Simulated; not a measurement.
# Bi2Se3 quintuple layer bilayer, AA: gap against applied field, fitted and tested on a withheld row

System: Bi2Se3 quintuple layer bilayer, AA, 6 Se and 4 Bi in the cell. Cell as run: a = 4.126, b = 4.126, c = 34.877 Å, angles 90.0, 90.0, 120.0°, 10 atoms. From the study “Bi2Se3 quintuple layer bilayer (AA) in a perpendicular field”.

Method: plane-wave DFT, PBE-D3(BJ), built-in PAW; response to a field along the normal, atoms held. The program's warnings: xc potential rough in thin density. Semilocal functionals give gaps that are too small, and excitons are not included. The field series itself is without spin-orbit coupling.

The smaller of the gaps on the path and on the k-mesh, counted as 0 under 0.03 eV.

Computed values, one withheld:

```tsv
applied field (V/Å)	gap (eV)
-0.3	0.5716
-0.1	0.6100
0	?
0.1	0.6100
0.5	0.5113
```

**Question.** What gap should the row at applied field = 0 V/Å hold? Fit a suitable law to the other rows.

**Law.** A field shifts band edges to first order where they sit on different layers and to second order through mixing, so the gap is fitted as a parabola in the field. In symbols, E_g = c0 + c1 F + c2 F², with gap in eV.

**Fit.** Least squares on 4 rows gives c0 = 0.614181, c1 = 0.0105 and c2 = -0.433125.

```tsv
applied field (V/Å)	computed	fit	computed − fit
-0.3	0.5716	0.57205	-0.00045
-0.1	0.6100	0.60880	0.00120
0.1	0.6100	0.61090	-0.00090
0.5	0.5113	0.51115	0.00015
```

The linear term is 0.0105 eV per V/Å and the quadratic one -0.433 eV per (V/Å)².

**Prediction.** At applied field = 0 V/Å the law predicts 0.61418 eV. The computed value is 0.6159 eV, 0.00172 above the prediction (0.3 % of it). The row lies between fitted rows, so this is an interpolation.

Measured cost of this study's runs, whether or not they are used above (PBE-D3(BJ), Bi2Se3, 10 atoms, k-mesh 12×12×1, cutoff 420 eV), all on 4 threads of Arm Neoverse V1, shared host:

| run | runs | wall time |
| --- | --- | --- |
| SCF, bands and DOS | 2 | 1.9 to 2 min each |
| SCF and bands | 3 | 1.7 min each |

[Logs are printed without paths, hosts, clocks, repeated set-up lines and the standing remarks that a program may print on its own settings, such as how far it seeks lower states.]

[Hosts, paths, dates, database ids (printed as entryN), source tags and the programs' standing remarks are cut or masked in the printed files.]

[Maps of the electrostatic potential energy from the program leave out the sawtooth potential of an applied field or a dipole correction, so their vacuum need not be flat; planar profiles and work functions include it.]
